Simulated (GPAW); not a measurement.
Some values are withheld and marked by numbers in brackets.

```xyz
6
Lattice="2.772 0.000 0.000 0.000 2.772 0.000 0.000 0.000 25.848" Properties=species:S:1:pos:R:3 subject="Screening of a field by CO/Pt(100)" method="GPAW, PAW setups; slab in vacuum (and 2 further levels or steps)" program="GPAW 26.7.0" settings_of_one_run="mode pw, cutoff 500 eV, PBE, k mesh (11, 11), fermi-dirac smearing, smearing width 0.1 eV, nbands 160, dipole on, probe 6.8 Å" cost="10 runs, 2.3 h in all on 1 thread of Arm Neoverse V2, shared host (the runs of this entry)" notes="The in-plane lattice was kept as typed, which isn’t the functional’s own and leaves some strain; spin-orbit coupling and temperature are left out." work_function_upper_and_lower_face="6.775 and 5.676 eV" dipole_along_the_normal="-0.0465 e Å" induced_dipole_per_field="[1]" out_of_plane_polarisability_per_area_alpha_eps_0_a="10.4 Å"
Pt    1.386    1.386    9.000
Pt    0.000    0.000   10.960
Pt    1.386    1.386   12.988
Pt    0.000    0.000   15.164
C     1.386    1.386   16.399
O     1.386    1.386   17.576
```

**Question.** What are the withheld values?

[1] induced dipole per field (CO/Pt(100)): 0.441 e Å per V/Å. The field induces 0.441 e Å per V/Å, a polarisable thickness α/(ε0 A) of 10.4 Å beside 8.58 Å between the outermost nuclei. A perfect conductor would give the distance between its two image planes; a dielectric of thickness t gives t(1 - 1/ε).

[Logs are printed without paths, hosts, clocks, repeated set-up lines and the standing remarks that a program may print on its own settings, such as how far it seeks lower states.]

[Hosts, paths, dates, database ids (printed as entryN), source tags and the programs' standing remarks are cut or masked in the printed files.]
